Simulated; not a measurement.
# Nb2CS2 MXene monolayer in a perpendicular field

Wanted: the out-of-plane response of the Nb2CS2 MXene monolayer. A positive field points along +c.

Method: plane-wave DFT, PBE-D3(BJ), built-in PAW.

## (1) The structure

The cell holds 5 atoms: 2 S, 2 Nb and 1 C. Cell: a = 3.151 Å, b = 3.151 Å, c = 42.992 Å, α = 90.0°, β = 90.0°, γ = 120.0°. Vacuum lies along c.

## (2) Relaxation

The starting cell is a guess, so the in-plane lattice and the atoms are relaxed first, with the slab cut off from its images along the normal.

The input, input.yaml:

```yaml
crystal:
  lattice:
    - [3.150576, 0.0, 0.0]
    - [-1.575288, 2.7284788526, 0.0]
    - [0.0, 0.0, 42.991671838]
  atoms:
    - { symbol: S, position: [0.3333333333, 0.6666666667, 0.4303159009] }
    - { symbol: Nb, position: [0.6666666667, 0.3333333333, 0.4710843217] }
    - { symbol: C, position: [0.0, 0.0, 0.5] }
    - { symbol: Nb, position: [0.3333333333, 0.6666666667, 0.5289156783] }
    - { symbol: S, position: [0.6666666667, 0.3333333333, 0.5696840991] }
  periodic: [true, true, false]
kpoints:
  mp_grid: { grid: [12, 12, 1] }
hamiltonian:
  xc: pbe
  dispersion: d3bj
scf:
  occupations: { method: fermi_dirac, width: 0.05 }
  convergence: { dr2_threshold: 1.0e-09 }
relax:
  f_tol: 0.004
  max_steps: 90
  cell: {}
output:
  write_potential: true
  write_density: true
  volumetric_format: npy
```

Command:

```
$ dft run input.yaml --threads 2 --pin off --max-ram 3072MiB --backend cpu --events-out ev --progress --plain --runs-dir out
```

Numbers of over 12 decimals in the logs are rounded to 6 here.

Output:

```text
Warning: relax.cell: scf.convergence.dr2_threshold = 1e-9 eV is looser than the 1.95515983036e-10 eV advised for a relaxation that steers and ends on the stress (1e-10 eV for each atom of the cell: 5, times the square of relax.cell.stress_2d_tol = 0.05 N/m over 16.0 Å (the atoms' height at the walk's start and 5 Å past either face), 3.127e-2 GPa, over a crystal's default 0.05). What an SCF threshold leaves in a stress goes as its square root, and in the free energy as the threshold itself, and one threshold admits the most on a small cell: [figures from the program's tests cut] Set scf.convergence.dr2_threshold to 1.95515983036e-10 eV or tighter. [rest of the remark cut]
Engine: dft, x86_64-unknown-linux-gnu
Pseudopotentials: kind: paw
Pseudopotential: S, paw, valence charge 6, recommended cutoff 420 eV (normal), S.paw
Pseudopotential: Nb, paw, valence charge 13, recommended cutoff 420 eV (normal), Nb.paw
Pseudopotential: C, paw, valence charge 4, recommended cutoff 420 eV (normal), C.paw
Functional definition: PBE
  parameter kappa = 0.804
  parameter beta = 0.066725
  exchange = pbe_x(kappa = kappa, mu = beta*pi^2/3)
  correlation = pbe_c(beta = beta)
Crystal: 5 atoms, lattice volume = 369.568 Å³
Basis set: ecut = 420 eV, 7151 PW (Γ), exchange–correlation on 48×48×576 points (8 copies of the dense FFT grid, shifted against one another)
Bands: 26, of which v1, the nominal top of the filled ones, is band 21 counted from 1 (20 counted from 0)
Symmetry: 12 space group operations
Space group: P-3m1 (ITA 164), of the structure as read, at distance tolerance 7.2e-5 Å
k-points: 19 of 144
Non-local potential: S, projectors of the file, l = 0: 2, l = 1: 2, l = 2: 2
Non-local potential: Nb, projectors of the file, l = 0: 3, l = 1: 2, l = 2: 2, l = 3: 1
Non-local potential: C, projectors of the file, l = 0: 2, l = 1: 2, l = 2: 1
PAW form: soft (Blöchl's): semilocal exchange-correlation on the pseudo side does not see the compensation charge
PAW one-centre angular grid: S, 110 points (default); XC on 64 Gauss nodes
PAW one-centre angular grid: Nb, 590 points (default); XC on 64 Gauss nodes
PAW one-centre angular grid: C, 110 points (default); XC on 64 Gauss nodes
Initial density: superposition of atomic densities (neutral atoms: chi_scale 0, normalization atom), corrected by the library's trained network
Initial wavefunctions: pseudopotential atomic-orbital guess
Functional: x = pbe(κ = 0.804, μ = 0.219515), c = pbe(β = 0.066725)
SCF iter   1: F=—  HF=-11165.788363 eV  |F-HF|=—  |Δ(HF+E_count)|=         —  Δρ=1.70e-3  dr2=1.77e-2  ethr=1.77e-3  ⟨swp⟩=13.4  Hψ=3922  notcnv=0
preconditioner: auto → LDOS  [metal: Δε(μ)=0.017 eV  Ē_g=7.463 eV  σ=0.050 eV  W_gap=0.09  n_scr=24 (ndim 8)  ℏωp=9.8 eV  f_vac=0.770  D(μ)=2.04/eV (n_scr^D=12)  β→1.0]
SCF iter   2: F=—  HF=-11165.792523 eV  |F-HF|=—  |Δ(HF+E_count)|=   4.16e-3  Δρ=5.12e-4  dr2=2.10e-3  ethr=4.22e-5  ⟨swp⟩=3.9  Hψ=1543  notcnv=0  defer=1
SCF iter   3: F=—  HF=-11165.792374 eV  |F-HF|=—  |Δ(HF+E_count)|=   1.49e-4  Δρ=1.04e-4  dr2=1.05e-4  ethr=4.99e-6  ⟨swp⟩=3.4  Hψ=958  notcnv=0  defer=1
SCF iter   4: F=—  HF=-11165.792389 eV  |F-HF|=—  |Δ(HF+E_count)|=   1.48e-5  Δρ=4.31e-5  dr2=8.69e-6  ethr=2.50e-7  ⟨swp⟩=3.3  Hψ=1133  notcnv=0  defer=1
SCF iter   5: F=—  HF=-11165.792424 eV  |F-HF|=—  |Δ(HF+E_count)|=   3.43e-5  Δρ=9.06e-6  dr2=3.01e-7  ethr=2.07e-8  ⟨swp⟩=3.7  Hψ=1232  notcnv=0  defer=1
SCF iter   6: F=—  HF=-11165.792412 eV  |F-HF|=—  |Δ(HF+E_count)|=   1.13e-5  Δρ=2.09e-6  dr2=1.33e-8  ethr=7.16e-10  ⟨swp⟩=3.8  Hψ=1232  notcnv=0  defer=1
SCF iter   7: F=—  HF=-11165.792412 eV  |F-HF|=—  |Δ(HF+E_count)|=   6.62e-8  Δρ=6.48e-7  dr2=1.15e-9  ethr=2.38e-12  ⟨swp⟩=14.4  Hψ=4942  notcnv=0
SCF iter   8: F=-11165.792412 eV  HF=-11165.792412 eV  |F-HF|=3.42e-9  |Δ(HF+E_count)|=   1.60e-8  Δρ=1.26e-7  dr2=4.37e-11  ethr=2.38e-12  ⟨swp⟩=11.7  Hψ=3882  notcnv=0
SCF 1 converged in 8 iterations: F = -11165.792412 eV  dr2 = 4.37e-11
  greatest PAW one-centre occupation: 0.998 electrons in one spin orbital (limit 2), on the Nb atom at site 3 (counted from 0), in its partial waves of l = 0
relax step   1: F+E_penalty+E_count = -11165.79241233 eV  Δ(F+E_penalty+E_count) = +0.000e0 eV  max|allowed force component| = 9.338e-1 eV/Å  Δτ_max = 0.0000 Å  P = +5.766 N/m  Ω = 369.568 Å³  fix = [c, alpha, beta]  reactions: c +0.000 N/m  (8 SCF iters, accepted)
Crystal: 5 atoms, lattice volume = 390.809 Å³
Basis set: ecut = 420 eV, 7787 PW (Γ), exchange–correlation on 48×48×576 points (8 copies of the dense FFT grid, shifted against one another)
Initial density: handed on by an earlier stage of this run
Initial wavefunctions: those handed on with the density
iter 1 solved again at ethr=3.51e-4 eV; its pass at ethr=3.10e-3 eV (dr2=1.47e-1 eV) is discarded
SCF iter   1: F=—  HF=-11166.027352 eV  |F-HF|=—  |Δ(HF+E_count)|=         —  Δρ=6.27e-3  dr2=1.51e-1  ethr=3.51e-4  ⟨swp⟩=3.0  Hψ=5038  notcnv=0  defer=1
preconditioner: auto → LDOS  [insulator: Δε(μ)=0.223 eV  Ē_g=7.477 eV  σ=0.050 eV  W_gap=0.51  n_scr=24 (ndim 8)  ℏωp=9.6 eV  f_vac=0.785  D(μ)=2.37/eV (n_scr^D=14)  ε∞_Penn≈2.6  β→1.0]
SCF iter   2: F=—  HF=-11166.008820 eV  |F-HF|=—  |Δ(HF+E_count)|=   1.85e-2  Δρ=2.44e-3  dr2=3.92e-2  ethr=3.51e-4  ⟨swp⟩=4.4  Hψ=1230  notcnv=0  defer=2
SCF iter   3: F=—  HF=-11166.000466 eV  |F-HF|=—  |Δ(HF+E_count)|=   8.35e-3  Δρ=7.75e-4  dr2=4.18e-3  ethr=9.33e-5  ⟨swp⟩=2.9  Hψ=1109  notcnv=0
SCF iter   4: F=—  HF=-11165.999267 eV  |F-HF|=—  |Δ(HF+E_count)|=   1.20e-3  Δρ=1.28e-4  dr2=5.89e-5  ethr=9.96e-6  ⟨swp⟩=4.1  Hψ=1269  notcnv=0
SCF iter   5: F=—  HF=-11165.999289 eV  |F-HF|=—  |Δ(HF+E_count)|=   2.14e-5  Δρ=4.31e-5  dr2=1.17e-5  ethr=1.40e-7  ⟨swp⟩=3.4  Hψ=1215  notcnv=0
SCF iter   6: F=—  HF=-11165.999293 eV  |F-HF|=—  |Δ(HF+E_count)|=   4.64e-6  Δρ=9.37e-6  dr2=3.78e-7  ethr=2.78e-8  ⟨swp⟩=3.6  Hψ=1138  notcnv=0
SCF iter   7: F=—  HF=-11165.999283 eV  |F-HF|=—  |Δ(HF+E_count)|=   1.04e-5  Δρ=2.41e-6  dr2=2.07e-8  ethr=9.00e-10  ⟨swp⟩=3.6  Hψ=1208  notcnv=0
SCF iter   8: F=-11165.999283 eV  HF=-11165.999283 eV  |F-HF|=1.26e-8  |Δ(HF+E_count)|=   2.98e-8  Δρ=4.64e-7  dr2=8.38e-10  ethr=2.38e-12  ⟨swp⟩=11.8  Hψ=5305  notcnv=0
SCF 2 converged in 8 iterations: F = -11165.999283 eV  dr2 = 8.38e-10
relax step   2: F+E_penalty+E_count = -11165.99928305 eV  Δ(F+E_penalty+E_count) = -2.069e-1 eV  max|allowed force component| = 4.350e-1 eV/Å  Δτ_max = 0.1987 Å  P = +2.586 N/m  Ω = 390.809 Å³  energy of the carried Pulay correction = -2.219e-3 eV  fix = [c, alpha, beta]  reactions: c +0.000 N/m  (8 SCF iters, accepted)
Crystal: 5 atoms, lattice volume = 393.321 Å³
Basis set: ecut = 420 eV, 7847 PW (Γ), exchange–correlation on 48×48×576 points (8 copies of the dense FFT grid, shifted against one another)
iter 1 solved again at ethr=1.55e-4 eV; its pass at ethr=3.10e-3 eV (dr2=6.52e-2 eV) is discarded
SCF iter   1: F=—  HF=-11166.031043 eV  |F-HF|=—  |Δ(HF+E_count)|=         —  Δρ=2.49e-3  dr2=6.29e-2  ethr=1.55e-4  ⟨swp⟩=2.1  Hψ=4092  notcnv=0
preconditioner: auto → LDOS  [metal: Δε(μ)=0.103 eV  Ē_g=7.444 eV  σ=0.050 eV  W_gap=0.45  n_scr=24 (ndim 8)  ℏωp=9.5 eV  f_vac=0.780  D(μ)=2.37/eV (n_scr^D=14)  β→1.0]
SCF iter   2: F=—  HF=-11166.023656 eV  |F-HF|=—  |Δ(HF+E_count)|=   7.39e-3  Δρ=6.26e-4  dr2=2.76e-3  ethr=1.50e-4  ⟨swp⟩=2.6  Hψ=757  notcnv=0  defer=1
SCF iter   3: F=—  HF=-11166.023594 eV  |F-HF|=—  |Δ(HF+E_count)|=   6.28e-5  Δρ=3.46e-4  dr2=1.01e-3  ethr=6.57e-6  ⟨swp⟩=3.5  Hψ=1162  notcnv=0
SCF iter   4: F=—  HF=-11166.023403 eV  |F-HF|=—  |Δ(HF+E_count)|=   1.91e-4  Δρ=6.82e-5  dr2=3.06e-5  ethr=2.40e-6  ⟨swp⟩=3.2  Hψ=913  notcnv=0
SCF iter   5: F=—  HF=-11166.023474 eV  |F-HF|=—  |Δ(HF+E_count)|=   7.08e-5  Δρ=2.11e-5  dr2=3.69e-6  ethr=7.29e-8  ⟨swp⟩=3.2  Hψ=1091  notcnv=0
SCF iter   6: F=—  HF=-11166.023468 eV  |F-HF|=—  |Δ(HF+E_count)|=   5.70e-6  Δρ=6.01e-6  dr2=1.39e-7  ethr=8.78e-9  ⟨swp⟩=3.6  Hψ=1185  notcnv=0
SCF iter   7: F=—  HF=-11166.023468 eV  |F-HF|=—  |Δ(HF+E_count)|=   3.46e-7  Δρ=1.37e-6  dr2=5.59e-9  ethr=3.30e-10  ⟨swp⟩=3.3  Hψ=1166  notcnv=0
SCF iter   8: F=-11166.023468 eV  HF=-11166.023468 eV  |F-HF|=1.19e-8  |Δ(HF+E_count)|=   2.99e-8  Δρ=3.09e-7  dr2=2.35e-10  ethr=2.38e-12  ⟨swp⟩=13.9  Hψ=4774  notcnv=0
SCF 3 converged in 8 iterations: F = -11166.023468 eV  dr2 = 2.35e-10
relax step   3: F+E_penalty+E_count = -11166.02346829 eV  Δ(F+E_penalty+E_count) = -2.419e-2 eV  max|allowed force component| = 8.405e-2 eV/Å  Δτ_max = 0.0392 Å  P = -0.142 N/m  Ω = 393.321 Å³  energy of the carried Pulay correction = -2.474e-3 eV  fix = [c, alpha, beta]  reactions: c -0.000 N/m  (8 SCF iters, accepted)
[...]
relax step   4: F+E_penalty+E_count = -11166.02385889 eV  Δ(F+E_penalty+E_count) = -3.906e-4 eV  max|allowed force component| = 1.083e-2 eV/Å  Δτ_max = 0.0042 Å  P = +0.016 N/m  Ω = 393.317 Å³  energy of the carried Pulay correction = -2.473e-3 eV  fix = [c, alpha, beta]  reactions: c +0.000 N/m  (7 SCF iters, accepted)
[...]
relax step   5: F+E_penalty+E_count = -11166.02385938 eV  Δ(F+E_penalty+E_count) = -4.914e-7 eV  max|allowed force component| = 1.281e-3 eV/Å  Δτ_max = 0.0004 Å  P = +0.006 N/m  Ω = 393.354 Å³  energy of the carried Pulay correction = -2.477e-3 eV  fix = [c, alpha, beta]  reactions: c +0.000 N/m  (5 SCF iters, accepted)
[...]
relax step   6: F+E_penalty+E_count = -11166.02706641 eV  Δ(F+E_penalty+E_count) = -3.207e-3 eV  max|allowed force component| = 1.682e-3 eV/Å  Δτ_max = 0.0000 Å  P = +0.050 N/m  Ω = 393.354 Å³  fix = [c, alpha, beta]  reactions: c +0.000 N/m  stress off target by 5.03e-2 N/m on what of the cell is left free  SCF on the basis re-selected at this cell (its energy is not comparable with the rows above)  (4 SCF iters)
[...]
relax step   7: F+E_penalty+E_count = -11166.02705924 eV  Δ(F+E_penalty+E_count) = +7.169e-6 eV  max|allowed force component| = 3.550e-4 eV/Å  Δτ_max = 0.0003 Å  P = +0.004 N/m  Ω = 393.482 Å³  energy of the carried Pulay correction = -1.216e-5 eV  fix = [c, alpha, beta]  reactions: c +0.000 N/m  (5 SCF iters, accepted)
iter 1 solved again at ethr=9.10e-8 eV; its pass at ethr=3.10e-3 eV (dr2=3.82e-5 eV) is discarded
SCF iter   1: F=—  HF=-11166.027028 eV  |F-HF|=—  |Δ(HF+E_count)|=         —  Δρ=2.15e-6  dr2=1.58e-9  ethr=9.10e-8  ⟨swp⟩=6.9  Hψ=6611  notcnv=0
eigensolver tolerance schedule: the retry pair's looser diagonalisation over-reported the residual by 24166.70 of it (diagonalisation noise at 2.45 of the residual, at the tolerance the schedule requests for it); recorded, not acted on — ethr = c·dr2/N_el stays at c = 1.0e-1
SCF iter   2: F=—  HF=-11166.027077 eV  |F-HF|=—  |Δ(HF+E_count)|=   4.89e-5  Δρ=7.11e-7  dr2=2.21e-9  ethr=3.77e-12  ⟨swp⟩=6.9  Hψ=2407  notcnv=0
SCF iter   3: F=-11166.027077 eV  HF=-11166.027077 eV  |F-HF|=2.58e-10  |Δ(HF+E_count)|=   3.26e-9  Δρ=2.51e-7  dr2=1.19e-10  ethr=2.38e-12  ⟨swp⟩=14.9  Hψ=5163  notcnv=0
SCF 8 converged in 3 iterations: F = -11166.027077 eV  dr2 = 1.19e-10
relax step   8: F+E_penalty+E_count = -11166.02707724 eV  Δ(F+E_penalty+E_count) = -1.800e-5 eV  max|allowed force component| = 3.515e-4 eV/Å  Δτ_max = 0.0000 Å  P = +0.004 N/m  Ω = 393.482 Å³  fix = [c, alpha, beta]  reactions: c +0.000 N/m  stress off target by 3.80e-3 N/m on what of the cell is left free  SCF on the basis re-selected at this cell (its energy is not comparable with the rows above)  (3 SCF iters)
basis re-selected at this cell: Δ(F+E_penalty+E_count) = -1.800e-5 eV, ΔP = +0.000 N/m vs the last step (what re-selecting the basis moved, of the pressure what is left beyond the Pulay correction that the steps carried, after the strain that the cell walked since its last selection, with what the two solves' SCF thresholds leave and, on support functions, any second-order correction that the steps lacked; it is no m [...]
SCF converged after 3 iterations
Free energy (F): -11166.027077 eV
Harris-Foulkes:  -11166.027077 eV  (|F-HF|=2.58e-10)
Internal energy: -11166.009078 eV  (E = F + TS)
E sigma→0 (E₀):  -11166.018078 eV
Entropy (-TS):   -0.017999 eV (-3.600 meV/atom)
Fermi energy:    -5.534881 eV
--- Per-component energies (eV) ---
  E_band       = -977.181632
  E_kinetic    = 1093.255743
  E_local      = -152159.292278  (includes V_loc(G=0)·N_el)
  E_nonlocal   = 318.937970
  E_hartree    = 75331.289915
  E_xc         = -595.853881
  E_vxc        = -663.678638  (∫ρ·V_xc dr)
  E_paw        = -7444.659020  (= ΣΔE_a)
  E_vpaw       = -228.983486  (= ΣTr[D̂ρ^β])
  E_aug_tail   = 0.000023  (compensation charges beyond the density's cutoff)
  E_ewald      = 72292.179207
  E_disp       = -1.866758  (pairwise vdW)
  E_smearing   = -0.017999  (= −TS)
  E_closure    = 0.000000  (closes the sum)
  Σ components = -11166.027077   (vs F -11166.027077, Δ=0.00e0)
--- Forces (eV/Å), atoms counted from 1 ---
  atom   1  S     -0.00000000    -0.00000000     0.00021654
  atom   2  Nb    -0.00000000     0.00000000    -0.00035155
  atom   3  C      0.00000000    -0.00000000     0.00000000
  atom   4  Nb     0.00000000    -0.00000000     0.00035155
  atom   5  S      0.00000000     0.00000000    -0.00021654
  max |Σ_I F_I| component: 5.78e-19 eV/Å
--- 2D stress c σ (N/m, compression-positive) ---
        0.003798       0.000000       0.000000
        0.000000       0.003798       0.000000
        0.000000       0.000000       0.000000
  P = ½ c Tr σ = 0.0038 N/m
--- Band table (eV; the first three rows and the last of 19) ---
  k-point 0: bands = [... 17 lower, -7.5747, -6.3259, -6.3259, -5.8117, -5.5633, -5.5633, -4.1220, -4.1220, ... 1 higher]
  k-point 1: bands = [... 17 lower, -7.2904, -6.8289, -6.6827, -6.0710, -5.3070, -5.2136, -4.1130, -3.9546, ... 1 higher]
  k-point 2: bands = [... 17 lower, -7.6207, -7.2009, -6.9906, -6.5383, -5.1168, -4.8710, -3.9880, -3.4115, ... 1 higher]
  k-point 18: bands = [... 17 lower, -9.0008, -8.8052, -8.8052, -4.8042, -4.6518, -4.6518, -2.9976, -2.9976, ... 1 higher]
  the weakly bound empty levels are not read free of the cell's end (no_gap_told)
--- Relaxed structure (6 steps of the walk, 6 accepted, 2 SCFs on fresh bases) ---
  F+E_penalty+E_count = -11166.02707724 eV   max|allowed force component| = 3.515e-4 eV/Å   (the final SCF, on the basis selected at the relaxed cell)
  cell:  # Å, volume = 393.4824 Å³
    - [3.250912, 0.0, 0]
    - [-1.625456, 2.815372, 0]
    - [0, 0, 42.991671838]
  atoms:
    - { symbol: S, position: [0.333333, 0.666667, 0.434134] }
    - { symbol: Nb, position: [0.666667, 0.333333, 0.472299] }
    - { symbol: C, position: [0, 0, 0.500000] }
    - { symbol: Nb, position: [0.333333, 0.666667, 0.527701] }
    - { symbol: S, position: [0.666667, 0.333333, 0.565866] }
```

Wall time 21 s (2 threads of AMD EPYC 9R45, shared host); peak memory 0.75 GiB.

Step by step:

| step | energy less that of the first step (eV) | largest force component (eV/Å) | volume (Å³) |
| --- | --- | --- | --- |
| 1 | 0.0000 | 0.9338 | 369.57 |
| 2 | -0.2069 | 0.4350 | 390.81 |
| 3 | -0.2311 | 0.0840 | 393.32 |
| 4 | -0.2314 | 0.0108 | 393.32 |
| 5 | -0.2314 | 0.0013 | 393.35 |
| 6* | -0.2347 | 0.0017 | 393.35 |
| 7 | -0.2346 | 0.0004 | 393.48 |
| 8* | -0.2347 | 0.0004 | 393.48 |

Relaxation steps marked * repeat the geometry before them on a plane-wave basis chosen anew for their cell, so energy and pressure can jump there.

The run keeps the 12 symmetry operations that it works with, so distortions that break them were not tested.

| cell as run | before | after | change |
| --- | --- | --- | --- |
| a (Å) | 3.151 | 3.251 | +3.2 % |
| b (Å) | 3.151 | 3.251 | +3.2 % |

The atoms that moved most (Å, along periodic axes as changes of fractional coordinates times the final cell, across vacuum about the mean position):

| atom | dx | dy | dz | length |
| --- | --- | --- | --- | --- |
| S5 | 0.000 | 0.000 | -0.164 | 0.164 |
| S1 | 0.000 | 0.000 | 0.164 | 0.164 |
| Nb4 | 0.000 | 0.000 | -0.052 | 0.052 |
| Nb2 | 0.000 | 0.000 | 0.052 | 0.052 |

The relaxed structure:

```xyz
5
Lattice="3.2509 0.0000 0.0000 -1.6255 2.8154 0.0000 0.0000 0.0000 42.9917" Properties=species:S:1:pos:R:3
S     0.0000    1.8769   18.6642
Nb    1.6255    0.9385   20.3049
C     0.0000    0.0000   21.4958
Nb    0.0000    1.8769   22.6867
S     1.6255    0.9385   24.3275
```

Numbers from this step:

- energy at zero smearing: -11166.0181 eV

The lattice constant a goes from 3.151 to 3.251 Å.

(Part 1 of 2 ends here.)

[Logs are printed without paths, hosts, clocks, repeated set-up lines and the standing remarks that a program may print on its own settings, such as how far it seeks lower states.]

[Hosts, paths, dates, database ids (printed as entryN), source tags and the programs' standing remarks are cut or masked in the printed files.]

[Maps of the electrostatic potential energy from the program leave out the sawtooth potential of an applied field or a dipole correction, so their vacuum need not be flat; planar profiles and work functions include it.]
